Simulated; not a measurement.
# How fast states decay through TeSO6, part 4 of 4

Aim: relax a made-up compound, TeSO6, and see how good a tunnel barrier it would be. It is built by putting S for part of the Te in the TeO3 structure of space group C2/m, with the volume rescaled by atomic radii. The parent structure comes from the Materials Project.

unnamed code; r2SCAN DFT, plane waves, PAW files (the session's first sound run).

So far. Step 5 (Decay over the two-dimensional zone): The least value on the mesh is 0.299 Å⁻¹ at +1.61 eV. At that energy the listed points give about 0.299 Å⁻¹ by interpolation, so the mesh holds no clearly slower state. Step 6 (Decaying states in the gap, plane (001)): At the listed wavevectors the last open channel is at -0.09 eV and the next at +3.29 eV on the grid.

The structure was built from a prototype and need not be the compound's stable phase.

### 7. Band edges at another level, cutoff 1380 eV (continued)

Level of this step: r2SCAN DFT, plane waves, JTH PAW files (unnamed code).

The electronic bands at the labelled points (eV, zero at the Fermi level (highest filled level under fixed occupations); v1 is the highest filled band, c1 the lowest empty one):

```
  point     v4     v3     v2     v1    c1    c2    c3
    VBM  -0.63  -0.29  -0.28   0.00  4.25  5.86  7.47
halfway  -0.96  -0.42  -0.27  -0.08  4.30  6.00  7.33
    CBM  -0.94  -0.57  -0.33  -0.28  3.09  5.74  6.84
```

The searched edges give 3.09 eV, as on the mesh.

### 8. Complex bands at another level

This step: r2SCAN DFT, plane waves, JTH PAW files; complex bands by layer matching along the plane's normal (unnamed code).

The complex bands at that level, over its own gap, at (0, 0) and (0.5, 0).

input.yaml

```yaml
crystal:
  lattice:
    - [5.135528729, 0.0, 0.0]
    - [-1.577942033, 4.540813856, 0.0]
    - [-0.788971016, 2.270406928, 4.161310846]
  atoms:
    - { symbol: Te, position: [0.0, 0.1665429823, 0.6669140354] }
    - { symbol: S, position: [0.0, 0.8335296977, 0.3329406046] }
    - { symbol: O, position: [0.7958836144, 0.0333171144, 0.354531607] }
    - { symbol: O, position: [0.2059504887, 0.1765535499, 0.0402963039] }
    - { symbol: O, position: [0.2061488381, 0.9267880967, 0.6052447691] }
    - { symbol: O, position: [0.7938511619, 0.4679671342, 0.6052447691] }
    - { symbol: O, position: [0.2041163856, 0.6121512786, 0.354531607] }
    - { symbol: O, position: [0.7940495113, 0.7831501462, 0.0402963039] }
kpoints:
  mp_grid: { grid: [6, 6, 6] }
scf:
  occupations: { method: fixed }
hamiltonian:
  xc: r2scan
  pseudopotentials: { kind: paw, source: jth }
output:
  eigenvalues: true
  transmission:
    leads: [[0, 0]]
    kpoints: [[0.0, 0.0], [0.5, 0.0]]
    e_range: [-1.0, 4.09]
    de: 0.1
```

On the command line:

```bash
$ dft run input.yaml --threads 2 --pin off --max-ram 4096MiB --backend cpu --events-out ev --progress --plain --runs-dir out
```

Numbers of over 12 decimals in the logs are rounded to 6 here.

The log of the run:

```text
Warning: <dir> the checks of this Te dataset prove no rule for summing its radial tables, as where they were carried onto another mesh than they were made on, and Gregory's rule is taken, under which a leading mesh point left out moves its sums only by what lay on the interval it spanned. That does not make them correct, and they differ from Quantum ESPRESSO's on this file; a re-export a fraction of a mesh step off can move them. hamiltonian.pseudopotentials.radial_quadrature: simpson_from_first_knot sums it by `pw.x`'s rule; on a PAW file no value gives `pw.x`'s numbers. What more to know: hamiltonian.pseudopotentials.radial_quadrature, in the input reference
Warning: <dir> the checks of this S dataset prove no rule for summing its radial tables, as where they were carried onto another mesh than they were made on, and Gregory's rule is taken, under which a leading mesh point left out moves its sums only by what lay on the interval it spanned. That does not make them correct, and they differ from Quantum ESPRESSO's on this file; a re-export a fraction of a mesh step off can move them. hamiltonian.pseudopotentials.radial_quadrature: simpson_from_first_knot sums it by `pw.x`'s rule; on a PAW file no value gives `pw.x`'s numbers. What more to know: hamiltonian.pseudopotentials.radial_quadrature, in the input reference
Warning: <dir> the checks of this O dataset prove no rule for summing its radial tables, as where they were carried onto another mesh than they were made on, and Gregory's rule is taken, under which a leading mesh point left out moves its sums only by what lay on the interval it spanned. That does not make them correct, and they differ from Quantum ESPRESSO's on this file; a re-export a fraction of a mesh step off can move them. hamiltonian.pseudopotentials.radial_quadrature: simpson_from_first_knot sums it by `pw.x`'s rule; on a PAW file no value gives `pw.x`'s numbers. What more to know: hamiltonian.pseudopotentials.radial_quadrature, in the input reference
Engine: dft, aarch64-unknown-linux-gnu
Pseudopotentials: kind: paw
Pseudopotential: Te, paw, valence charge 6, recommended cutoff 540 eV (normal), Te.paw
Pseudopotential: S, paw, valence charge 6, recommended cutoff 780 eV (normal), S.paw
Pseudopotential: O, paw, valence charge 6, recommended cutoff 1380 eV (normal), O.paw
Functional definition: r2SCAN
  parameter k0 = 0.174
  parameter k1 = 0.065
  parameter a1 = 4.9479
  exchange = r2scan_x(k0 = k0, k1 = k1, a1 = a1)
  correlation = r2scan_c
Error: memory limit exceeded: the `transmission` phase of `transmission` needs 4.23 GiB against the run's memory maximum of 4.00 GiB; largest carriers: transmission 3.27 GiB, source scf tables 0.65 GiB, unmodelled-tail allowance 0.30 GiB, source scf state 0.00 GiB; this run sums exchange and correlation above basis.xc_grid: 1 (its plan line states the level, which a resume's fixed deck keeps): xc box scratch, where t [...]
with nothing else changed it takes a maximum of at least 4.23 GiB, with nothing to spare, and 4.66 GiB leaves up to a tenth: --max-ram 4.66GiB where that set the maximum, else more of the term that did, and with no share typed, where 4.66 GiB is over 0.88 of the host's memory or its container's limit, a share of 0.88 or more that holds the maximum too (--max-ram-frac F), where one does; The budget is ten elevenths of [...]
`transmission` follows the SCF: where the deck gives it k-points, a mesh or a band count of its own, those are what to reduce (not on a resume, whose deck is fixed)
```

Run time: 0.34 s. Hardware: 2 threads of Arm Neoverse V2, shared host; peak memory 0.22 GiB.

The input was rejected at the start.

The program's message: “Error: memory limit exceeded: the `transmission` phase of `transmission` needs 4.23 GiB against the run's memory maximum of 4.00 GiB; largest carriers: transmission 3.27 GiB, source scf tables 0.65 Gi …”

### 9. Results

* band gap: 3.21 eV
* least decay constant at mid-gap, normal to (010): 0.299 Å⁻¹
* least decay constant at mid-gap, normal to (001): 0.411 Å⁻¹
* least decay constant on a mesh, normal to (010): 0.299 Å⁻¹

With r2SCAN, the slowest decay at the wavevectors tried is κ = 0.299 Å⁻¹, normal to (010). Through such a film the transmission near mid-gap falls as exp(−2κd), a factor of ten every 3.9 Å. The decay depends on direction: 1.4 times faster normal to (001). A free electron under a barrier of half the gap would need a mass of 0.21 mₑ to decay at this rate. The compound is made up by substitution; its stability against other phases and against distortions of the cell's symmetry was not tested. r2SCAN still narrows gaps, if less than LDA and GGA do, while spin-orbit coupling, left out here, narrows them in compounds of heavy elements, so the error in κ can go either way.

[Logs are printed without paths, hosts, clocks, repeated set-up lines and the standing remarks that a program may print on its own settings, such as how far it seeks lower states.]

[Hosts, paths, dates, database ids (printed as entryN), source tags and the programs' standing remarks are cut or masked in the printed files.]

[New means built here by substitution; the compound itself may be known and measured.]
